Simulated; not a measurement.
# Simulated STM of Fe monolayer on Mo(110), started antiferromagnetic, part 2 of 5

Aim: Tersoff-Hamann images and vacuum spectra of Fe monolayer on Mo(110), started antiferromagnetic.

Plane-wave DFT, PBE, built-in PAW (the session's first sound run).

So far, work function, upper face (eV): step 2 (relaxation) 4.26.

In doubt: warnings of the run leave room for a lower electronic state, so energies may not be the lowest and differences between runs may mislead.

### Step 3. Band densities for the images

This step: plane-wave DFT, PBE, built-in PAW; Tersoff-Hamann images.

In the Tersoff-Hamann model the current follows the density of the states between the Fermi level and the bias, at the tip's place. That density is a faint tail, so the mesh is dense, empty bands are added and converged tightly, and narrow windows give the spectrum.

input.yaml

```yaml
crystal:
  lattice:
    - [4.4547727215, 0.0, 0.0]
    - [0.0, 3.15, 0.0]
    - [0.0, 0.0, 25.718626612]
  atoms:
    - { symbol: Mo, position: [0.0, 0.0, 0.330499763] }
    - { symbol: Mo, position: [0.5, 0.5, 0.330499763] }
    - { symbol: Mo, position: [0.0, 0.5, 0.4171057235] }
    - { symbol: Mo, position: [0.5, 0.0, 0.4171057235] }
    - { symbol: Mo, position: [0.0, 0.0, 0.5041356637] }
    - { symbol: Mo, position: [0.5, 0.5, 0.5041356687] }
    - { symbol: Mo, position: [0.0, 0.5, 0.5918554044] }
    - { symbol: Mo, position: [0.5, 0.0, 0.5918554097] }
    - { symbol: Fe, position: [0.0, 0.0, 0.6662017982], spin: 3.0 }
    - { symbol: Fe, position: [0.5, 0.5, 0.6662018009], spin: -3.0 }
magnetization:
  spin_polarized: true
kpoints:
  mp_grid: { grid: [14, 20, 1] }
hamiltonian:
  xc: pbe
scf:
  occupations: { method: fermi_dirac, width: 0.05 }
  convergence: { dr2_threshold: 1.0e-09 }
  n_extra_bands: 22
efield:
  axis: 3
  dipole_correction: true
  ramp_position: 0.97
  ramp_width: 0.06
output:
  band_densities:
    - { e_range: [-0.05, 0] }
    - { e_range: [-0.4, 0] }
    - { e_range: [-1.2, 0] }
    - { e_range: [0, 0.05] }
    - { e_range: [0, 0.4] }
    - { e_range: [0, 1.2] }
    - { e_range: [-2.0, -1.8] }
    - { e_range: [-1.8, -1.6] }
    - { e_range: [-1.6, -1.4] }
    - { e_range: [-1.4, -1.2] }
    - { e_range: [-1.2, -1.0] }
    - { e_range: [-1.0, -0.8] }
    - { e_range: [-0.8, -0.6] }
    - { e_range: [-0.6, -0.4] }
    - { e_range: [-0.4, -0.2] }
    - { e_range: [-0.2, 0.0] }
    - { e_range: [0.0, 0.2] }
    - { e_range: [0.2, 0.4] }
    - { e_range: [0.4, 0.6] }
    - { e_range: [0.6, 0.8] }
    - { e_range: [0.8, 1.0] }
    - { e_range: [1.0, 1.2] }
    - { e_range: [1.2, 1.4] }
    - { e_range: [1.4, 1.6] }
    - { e_range: [1.6, 1.8] }
    - { e_range: [1.8, 2.0] }
  band_residual_tolerance: 0.0001
  dos: { projected: true, e_range: [-5, 4] }
  write_potential: true
  write_density: true
  volumetric_format: npy
```

The run is started by

```sh
dft run input.yaml --threads 4 --pin off --max-ram 12288MiB --backend cpu --events-out ev --progress --plain --runs-dir out
```

Numbers of over 12 decimals in the logs are rounded to 6 here.

The program printed:

```text
[...]
Crystal: 10 atoms, lattice volume = 360.898 Å³
Basis set: ecut = 420 eV, 7065 PW (Γ)
Bands: 94, of which v1, the nominal top of the filled ones, is band 72 counted from 1 (71 counted from 0)
Symmetry: 4 space group operations
k-points: 88 of 280
[...]
Starting moments: Σ|m| = 6 μB on 2 of 10 sites
[...]
SCF iter   1: F=—  HF=-48609.085272 eV  |F-HF|=—  |Δ(HF+E_count)|=         —  Δρ=3.39e-2 (↑3.39e-2 ↓3.39e-2)  dr2=6.04e1  dr2_m=2.25e-1  M=0.000 μB ∫|m|=5.649 μB  β_m=0.30  ethr=3.10e-3  p=-0.000 e·Å  D=-1.65e-6 V/Å  ΔV_dip=0.00 eV  dr2_dipole=1.51e1  V_vac-E_F(+/−)=6.40/6.40 eV  ⟨swp⟩=7.7  Hψ=70399  notcnv=0  defer=497
[...]
SCF iter  17: F=-48603.882706 eV  HF=-48603.882706 eV  |F-HF|=9.46e-11  |Δ(HF+E_count)|=  3.86e-10  Δρ=1.30e-7 (↑1.30e-7 ↓1.11e-7)  dr2=3.86e-10  dr2_m=8.38e-12  M=-0.000 μB ∫|m|=5.916 μB  ethr=1.00e-12  p=0.027 e·Å  D=1.38e-2 V/Å  ΔV_dip=-0.35 eV  dr2_dipole=1.22e-12  V_vac-E_F(+/−)=4.26/4.61 eV  ⟨swp⟩=12.3  Hψ=68440  notcnv=0
SCF 1 converged in 17 iterations: F = -48603.882706 eV  dr2 = 3.86e-10
[...]
NSCF: frozen V_eff on 58 k-points
efield: sawtooth ramp at fractional position 0.9700 (kept from the solve that this one continues, or follows in the run), width 0.0600; the density the first Hamiltonian is built on has a dipole p = 0.027 e·Å; the dipole correction subtracts the counter field D = 1.38e-2 V/Å, which shifts the + side's vacuum level by -0.35 eV against the − side's; the planar-averaged density in the ramp window peaks in size at 1.4e-5 e/Å³
SCF converged after 17 iterations
Magnetization: -0.0000 μB (72.0000 up, 72.0000 down)
Absolute magnetization: 5.9204 μB (∫|ρ↑−ρ↓|, with the PAW one-centre terms)
[...]
Per-site moments (μB) at R_I (Å): [(0.086317, 1.125292), (-0.086317, 1.125292), (-0.028196, 1.125292), (0.028196, 1.125292), (0.032790, 1.125292), (-0.032790, 1.125292), (-0.134193, 1.021860), (0.134193, 1.021860), (2.382544, 1.021860), (-2.382546, 1.021860)]
Free energy (F): -48603.882706 eV
[...]
Internal energy: -48603.801346 eV  (E = F + TS)
E sigma→0 (E₀):  -48603.842026 eV
Entropy (-TS):   -0.081359 eV (-8.136 meV/atom)
Fermi energy:    5.964855 eV
Dipole field:    D = 0.013785 V/Å  (p = 0.027493 e·Å, saw-weighted, corrected)
Work function:   Φ+ = 4.2602 eV   Φ− = 4.6147 eV
[...]
--- Band table (eV; the first three rows and the last of 176) ---
  k-point 0 ↑: bands = [... 68 lower, 5.6934, 5.7640, 6.2452, 6.4945, 6.7261, 6.7448, 6.7956, 6.9619, ... 18 higher]
  k-point 1 ↑: bands = [... 68 lower, 5.7007, 5.7418, 6.2207, 6.4165, 6.6562, 6.6565, 6.9077, 7.0049, ... 18 higher]
  k-point 2 ↑: bands = [... 68 lower, 5.6717, 5.6860, 6.1331, 6.2896, 6.5261, 6.5853, 6.7787, 7.0347, ... 18 higher]
  k-point 87 ↓: bands = [... 68 lower, 6.1600, 6.2483, 6.4358, 6.6215, 7.2888, 7.3718, 7.5005, 7.5080, ... 18 higher]
--- Band densities, each state counted as filled ---
  window                                       electrons  max residual (eV)  cut levels
  e_range: [-0.05, 0]                0.228571 + 0.228571             2.2e-6           0
  e_range: [-0.4, 0]                 1.975000 + 1.975000             3.0e-6           0
  e_range: [-1.2, 0]                 5.853571 + 5.853571             3.0e-6           0
  e_range: [0, 0.05]                 0.264286 + 0.264286             2.9e-6           0
  e_range: [0, 0.4]                  2.246429 + 2.246429             1.1e-5           0
  e_range: [0, 1.2]                  7.214286 + 7.214286             5.0e-5           0
  e_range: [-2, -1.8]                1.532143 + 1.532143             2.6e-6           0
  e_range: [-1.8, -1.6]              1.560714 + 1.560714             2.6e-6           0
  e_range: [-1.6, -1.4]              1.446429 + 1.446429             2.2e-6           0
  e_range: [-1.4, -1.2]              1.267857 + 1.267857             2.4e-6           0
  e_range: [-1.2, -1]                0.992857 + 0.992857             2.6e-6           0
  e_range: [-1, -0.8]                0.839286 + 0.839286             2.6e-6           0
  e_range: [-0.8, -0.6]              0.767857 + 0.767857             3.0e-6           0
  e_range: [-0.6, -0.4]              1.278571 + 1.278571             2.9e-6           0
  e_range: [-0.4, -0.2]              1.125000 + 1.125000             3.0e-6           0
  e_range: [-0.2, 0]                 0.850000 + 0.850000             2.6e-6           0
  e_range: [0, 0.2]                  1.114286 + 1.114286             9.3e-6           0
  e_range: [0.2, 0.4]                1.132143 + 1.132143             1.1e-5           0
  e_range: [0.4, 0.6]                1.046429 + 1.046429             4.2e-5           0
  e_range: [0.6, 0.8]                1.132143 + 1.132143             5.0e-5           0
  e_range: [0.8, 1]                  1.264286 + 1.264286             5.0e-5           0
  e_range: [1, 1.2]                  1.525000 + 1.525000             4.9e-5           0
  e_range: [1.2, 1.4]                1.571429 + 1.571429             4.9e-5           0
  e_range: [1.4, 1.6]                1.625000 + 1.625000             4.6e-5           0
  e_range: [1.6, 1.8]                1.560714 + 1.560714             4.4e-5           0
  e_range: [1.8, 2]                  1.639286 + 1.639286             3.1e-5           0
```

It took 9.8 min on 4 threads of Arm Neoverse V1, shared host; peak memory 5.5 GiB.

In the SCF lines HF is the Harris–Foulkes energy and dr2 the Hartree energy of the density residual, in eV; the loop may stop once dr2 is under the threshold and the program's other checks hold. Hψ counts applications of the Hamiltonian.

This step gave:

```yaml
energy_at_zero_smearing: -48603.8420 eV
work_function_upper_face: 4.260 eV
work_function_lower_face: 4.615 eV
dipole_along_the_normal: 0.02749 e·Å
decay_constant_at_minus_0p05_v: 1.087 Å⁻¹
decay_constant_at_minus_0p4_v: 1.175 Å⁻¹
decay_constant_at_minus_1p2_v: 1.197 Å⁻¹
decay_constant_at_plus_0p05_v: 1.054 Å⁻¹
decay_constant_at_plus_0p4_v: 1.029 Å⁻¹
decay_constant_at_plus_1p2_v: 0.9617 Å⁻¹
step_between_the_vacuum_levels: -0.3545 eV
```

Tip height over the top atom over a1 and a2. Constant current at the density 1.519e-05 e/Å^3, sample bias +0.4 V, tip polarisation 0.4 along the up spin.

Values in Å, 12 rows by 16 columns, each cell a mean:
```
4.525 4.523 4.518 4.510 4.501 4.492 4.484 4.479 4.478 4.481 4.488 4.496 4.506 4.514 4.520 4.525
4.524 4.522 4.517 4.509 4.500 4.492 4.484 4.479 4.477 4.481 4.488 4.496 4.505 4.513 4.519 4.523
4.522 4.520 4.515 4.508 4.499 4.491 4.483 4.478 4.477 4.480 4.486 4.495 4.503 4.512 4.517 4.521
4.519 4.517 4.513 4.505 4.498 4.489 4.482 4.477 4.476 4.479 4.485 4.493 4.501 4.509 4.515 4.518
4.517 4.515 4.510 4.503 4.496 4.488 4.481 4.476 4.475 4.478 4.484 4.491 4.499 4.507 4.513 4.516
4.516 4.514 4.509 4.503 4.494 4.487 4.480 4.476 4.474 4.477 4.483 4.490 4.498 4.506 4.512 4.516
4.516 4.514 4.510 4.503 4.495 4.487 4.480 4.476 4.475 4.478 4.483 4.491 4.499 4.506 4.512 4.516
4.518 4.516 4.511 4.504 4.497 4.488 4.481 4.477 4.476 4.478 4.484 4.492 4.500 4.508 4.514 4.517
4.521 4.519 4.514 4.507 4.499 4.490 4.483 4.478 4.476 4.480 4.486 4.494 4.502 4.510 4.516 4.520
4.523 4.521 4.516 4.509 4.500 4.491 4.484 4.478 4.477 4.481 4.487 4.495 4.504 4.512 4.518 4.522
4.525 4.523 4.517 4.510 4.501 4.492 4.484 4.479 4.477 4.481 4.488 4.496 4.505 4.513 4.520 4.524
4.526 4.523 4.518 4.510 4.501 4.492 4.485 4.479 4.478 4.481 4.488 4.496 4.506 4.514 4.521 4.525
```
Columns: a1 from 0 to 0.967; rows upwards: a2 from 0 to 0.958.

Tip height over the top atom over a1 and a2. Constant current at the density 1.270e-03 e/Å^3, sample bias +1.2 V.

Ten even steps from '_' (2.973 Å) to '@' (3.021 Å):
```
@@@@@@@@%%%%##**++==--::..__________..::--==++**##%%%%@@@@@@
@@@@@@%%%%####**++==--::......__......::--==++**####%%%%@@@@
%%%%%%%%%%##****++==----::::......::::----==++****##%%%%%%%%
############****++++==------::::::------==++++****##########
**************++++++++==================++++++++************
++++++++++++++++++++++++++++++++++++++++++++++++++++++++++++
==========++++++++**************************++++++++========
::::------==++++****######################****++++==------::
....::::----==++****##%%%%%%%%%%%%%%%%%%##****++==----::::..
__......::--==++**####%%%%@@@@@@@@@@%%%%####**++==--::......
______..::--==++**##%%%%@@@@@@@@@@@@@@%%%%##**++==--::..____
______..::::==++**##%%%%@@@@@@@@@@@@@@%%%%##**++==::::..____
______..::--==++**##%%%%@@@@@@@@@@@@@@%%%%##**++==--::..____
__......::--==++**####%%%%@@@@@@@@@@%%%%####**++==--::......
....::::----==++****##%%%%%%%%%%%%%%%%%%##****++==----::::..
::::------==++++****######################****++++==------::
==========++++++++**************************++++++++========
++++++++++++++++++++++++++++++++++++++++++++++++++++++++++++
**************++++++++==================++++++++************
############****++++==------::::::------==++++****##########
%%%%%%%%%%##****++==----::::......::::----==++****##%%%%%%%%
@@@@@@%%%%####**++==--::......__......::--==++**####%%%%@@@@
@@@@@@@@%%%%##**++==--::..__________..::--==++**##%%%%@@@@@@
@@@@@@@@%%%%##**++==::::..__________..::::==++**##%%%%@@@@@@
```
Columns: a1 from 0 to 0.967; rows upwards: a2 from 0 to 0.958.

Tip height over the top atom over a1 and a2. Constant current at the density 4.884e-07 e/Å^3, sample bias -0.05 V, tip polarisation 0.4 along the up spin.

Ten even steps from '0' (4.474 Å) to '9' (4.515 Å):
```
999998877665544444556677889999
999998877665444444456677889999
999998877655443334455677889999
999998876654433333445667889999
999998776554332223345567789999
999998776543322222334567789999
999988765543221112234556788999
999988765432211111223456788999
999987765432110001123456778999
999987654322100000122345678999
999987654321100000112345678999
999987654321000000012345678999
999987654321100000112345678999
999987654322100000122345678999
999987765432110001123456778999
999988765432211111223456788999
999988765543221112234556788999
999998776543322222334567789999
999998776554332223345567789999
999998876654433333445667889999
999998877655443334455677889999
999998877665444444456677889999
999998877665544444556677889999
999998877665544444556677889999
```
Columns: a1 from 0 to 0.967; rows upwards: a2 from 0 to 0.958.

Tip height over the top atom over a1 and a2. Constant current at the density 3.686e-06 e/Å^3, sample bias -0.4 V.

Values in Å, 12 rows by 16 columns, each cell a mean:
```
4.490 4.490 4.493 4.496 4.500 4.504 4.508 4.511 4.511 4.510 4.507 4.502 4.498 4.494 4.492 4.490
4.494 4.494 4.495 4.497 4.500 4.503 4.506 4.507 4.508 4.507 4.505 4.501 4.499 4.496 4.495 4.494
4.500 4.500 4.499 4.499 4.500 4.501 4.502 4.503 4.503 4.502 4.501 4.500 4.500 4.499 4.499 4.500
4.505 4.505 4.503 4.501 4.499 4.498 4.497 4.497 4.496 4.497 4.497 4.498 4.500 4.502 4.504 4.505
4.510 4.509 4.506 4.502 4.498 4.495 4.493 4.491 4.491 4.492 4.494 4.496 4.500 4.504 4.507 4.509
4.512 4.510 4.507 4.503 4.497 4.493 4.491 4.489 4.488 4.489 4.492 4.495 4.500 4.505 4.509 4.511
4.511 4.510 4.507 4.502 4.498 4.494 4.492 4.490 4.489 4.490 4.493 4.496 4.500 4.504 4.508 4.511
4.508 4.507 4.505 4.502 4.499 4.496 4.495 4.494 4.493 4.494 4.495 4.497 4.500 4.503 4.506 4.507
4.502 4.502 4.501 4.500 4.500 4.499 4.499 4.499 4.499 4.499 4.499 4.499 4.500 4.501 4.502 4.503
4.497 4.497 4.497 4.498 4.500 4.502 4.504 4.505 4.505 4.505 4.503 4.501 4.499 4.498 4.497 4.496
4.491 4.492 4.494 4.496 4.500 4.504 4.507 4.509 4.510 4.509 4.506 4.502 4.498 4.495 4.493 4.491
4.489 4.489 4.492 4.495 4.500 4.505 4.509 4.511 4.512 4.510 4.507 4.503 4.497 4.493 4.491 4.489
```
Columns: a1 from 0 to 0.967; rows upwards: a2 from 0 to 0.958.

Density over a1 and a2. Constant height 4.5 Å over the top atom, sample bias -1.2 V, tip polarisation 0.4 along the up spin.

Values in units of 1e-5 e/Å³, 12 rows by 16 columns, each cell a mean:
```
1.6 1.6 1.6 1.5 1.4 1.4 1.3 1.3 1.3 1.3 1.3 1.4 1.5 1.5 1.6 1.6
1.6 1.6 1.6 1.5 1.4 1.4 1.3 1.3 1.3 1.3 1.3 1.4 1.5 1.5 1.6 1.6
1.6 1.6 1.5 1.5 1.4 1.3 1.3 1.2 1.2 1.3 1.3 1.4 1.4 1.5 1.6 1.6
1.6 1.6 1.5 1.5 1.4 1.3 1.3 1.2 1.2 1.2 1.3 1.4 1.4 1.5 1.6 1.6
1.6 1.6 1.5 1.5 1.4 1.3 1.3 1.2 1.2 1.2 1.3 1.3 1.4 1.5 1.6 1.6
1.6 1.6 1.5 1.5 1.4 1.3 1.2 1.2 1.2 1.2 1.3 1.3 1.4 1.5 1.5 1.6
1.6 1.6 1.5 1.5 1.4 1.3 1.2 1.2 1.2 1.2 1.3 1.3 1.4 1.5 1.6 1.6
1.6 1.6 1.5 1.5 1.4 1.3 1.3 1.2 1.2 1.2 1.3 1.3 1.4 1.5 1.6 1.6
1.6 1.6 1.5 1.5 1.4 1.3 1.3 1.2 1.2 1.3 1.3 1.4 1.4 1.5 1.6 1.6
1.6 1.6 1.6 1.5 1.4 1.3 1.3 1.3 1.2 1.3 1.3 1.4 1.4 1.5 1.6 1.6
1.6 1.6 1.6 1.5 1.4 1.4 1.3 1.3 1.3 1.3 1.3 1.4 1.5 1.5 1.6 1.6
1.6 1.6 1.6 1.5 1.4 1.4 1.3 1.3 1.3 1.3 1.3 1.4 1.5 1.5 1.6 1.6
```
Columns: a1 from 0 to 0.967; rows upwards: a2 from 0 to 0.958.

Table of local density of states 4 A over the top atom by energy, zero at the Fermi level; values in e/(Å³ eV):

```tsv
energy (eV)	mean over the cell	over the first top atom	over the second top atom	over Fe (atom 9)	over Mo (atom 7)
-1.90	2.7e-5	2.7e-5	2.7e-5	2.7e-5	2.7e-5
-1.70	9.0e-6	8.4e-6	8.4e-6	8.4e-6	9.3e-6
-1.50	8.4e-6	8.0e-6	8.0e-6	8.0e-6	8.5e-6
-1.30	1.2e-5	1.1e-5	1.1e-5	1.1e-5	1.2e-5
-1.10	1.6e-5	1.5e-5	1.5e-5	1.5e-5	1.6e-5
-0.90	2.3e-5	2.3e-5	2.3e-5	2.3e-5	2.3e-5
-0.70	4.2e-5	4.2e-5	4.2e-5	4.2e-5	4.2e-5
-0.50	9.7e-5	9.7e-5	9.7e-5	9.7e-5	9.7e-5
-0.30	2.8e-5	2.7e-5	2.7e-5	2.7e-5	3.0e-5
-0.10	3.2e-5	3.0e-5	3.0e-5	3.0e-5	3.3e-5
-0.03	2.9e-5	2.9e-5	2.9e-5	2.9e-5	3.0e-5
0.03	9.8e-5	9.7e-5	9.7e-5	9.7e-5	9.8e-5
0.10	8.7e-5	8.7e-5	8.7e-5	8.7e-5	8.7e-5
0.30	1.3e-4	1.3e-4	1.3e-4	1.3e-4	1.3e-4
0.50	9.9e-5	1.0e-4	1.0e-4	1.0e-4	9.7e-5
0.70	1.8e-4	1.8e-4	1.8e-4	1.8e-4	1.8e-4
0.90	2.0e-4	2.0e-4	2.0e-4	2.0e-4	2.0e-4
1.10	2.7e-4	2.8e-4	2.8e-4	2.8e-4	2.7e-4
1.30	2.4e-4	2.4e-4	2.4e-4	2.4e-4	2.3e-4
1.50	3.2e-4	3.3e-4	3.3e-4	3.3e-4	3.2e-4
1.70	2.5e-4	2.6e-4	2.6e-4	2.6e-4	2.5e-4
1.90	1.9e-4	1.9e-4	1.9e-4	1.9e-4	1.8e-4
```

The spin polarisation of the vacuum states at 4 A by energy, zero at the Fermi level:

```tsv
energy (eV)	mean over the cell	over the first top atom	over the second top atom	over Fe (atom 9)	over Mo (atom 7)
-1.90	-1.1e-6	0.199	-0.199	0.199	0.167
-1.70	-2.3e-6	0.0859	-0.0859	0.0859	0.133
-1.50	-1.1e-6	-1.2e-4	1.2e-4	-1.2e-4	-0.0295
-1.30	-7.7e-7	0.0407	-0.0407	0.0407	0.00158
-1.10	-7.6e-7	0.190	-0.190	0.190	0.120
-0.90	-1.0e-6	0.342	-0.342	0.342	0.271
-0.70	7.3e-7	0.437	-0.437	0.437	0.330
-0.50	2.2e-7	0.527	-0.527	0.527	0.421
-0.30	-1.7e-9	0.481	-0.481	0.481	0.197
-0.10	-2.2e-6	0.320	-0.320	0.320	0.175
-0.03	-4.0e-6	0.122	-0.122	0.122	0.0530
0.03	1.7e-6	0.301	-0.301	0.301	0.252
0.10	3.2e-7	0.252	-0.252	0.252	0.169
0.30	9.3e-7	0.106	-0.106	0.106	0.0805
0.50	1.2e-6	0.140	-0.140	0.140	0.113
0.70	-8.0e-7	-0.0245	0.0245	-0.0245	-0.0167
0.90	-1.5e-6	-0.0260	0.0260	-0.0260	-0.0386
1.10	9.7e-7	-0.132	0.132	-0.132	-0.119
1.30	7.8e-7	-0.244	0.244	-0.244	-0.205
1.50	5.6e-8	-0.144	0.144	-0.144	-0.121
1.70	1.7e-7	-0.252	0.252	-0.252	-0.264
1.90	-3.6e-7	-0.182	0.182	-0.182	-0.199
```

States from 0 to 0.4 eV. Table of planar mean of the window's density by height over the top atom:

```tsv
height over the top atom (Å)	planar mean of the window's density (e/Å³)
1.50	0.00535
1.75	0.00346
2.00	0.00219
2.25	0.00137
2.50	8.5e-4
2.75	5.3e-4
3.00	3.2e-4
3.25	2.0e-4
3.50	1.2e-4
3.75	7.2e-5
4.00	4.3e-5
4.25	2.6e-5
4.50	1.5e-5
4.75	9.0e-6
5.00	5.3e-6
5.25	3.1e-6
5.50	1.8e-6
5.75	1.1e-6
6.00	6.3e-7
6.25	3.7e-7
6.50	2.2e-7
6.75	1.3e-7
7.00	7.7e-8
```

Projected DOS per atom over height of the atomic layer and energy from the Fermi level. Layers: Mo2 Mo2 Mo2 Mo2 Fe2 from below.

Ten even steps from '_' (0.30 states/eV) to '@' (2.47 states/eV), each cell a mean:
```
::----..__
========__
**######__
**++++##..
++++++**++
++++====**
==--::::++
==::..::**
--......**
==......@@
==......==
++..::::==
##--====++
======++%%
==--==--@@
++++==--@@
++####++%%
..--------
==++--++--
--**==##--
__======..
__--==--__
```
Columns: height of the atomic layer (Å) from 8.5 to 17.1 (not evenly spaced); rows upwards: energy from the Fermi level (eV) from -4.97 to 3.15.

(Continued in part 3 of 5.)

[Logs are printed without paths, hosts, clocks, repeated set-up lines and the standing remarks that a program may print on its own settings, such as how far it seeks lower states.]

[Hosts, paths, dates, database ids (printed as entryN), source tags and the programs' standing remarks are cut or masked in the printed files.]
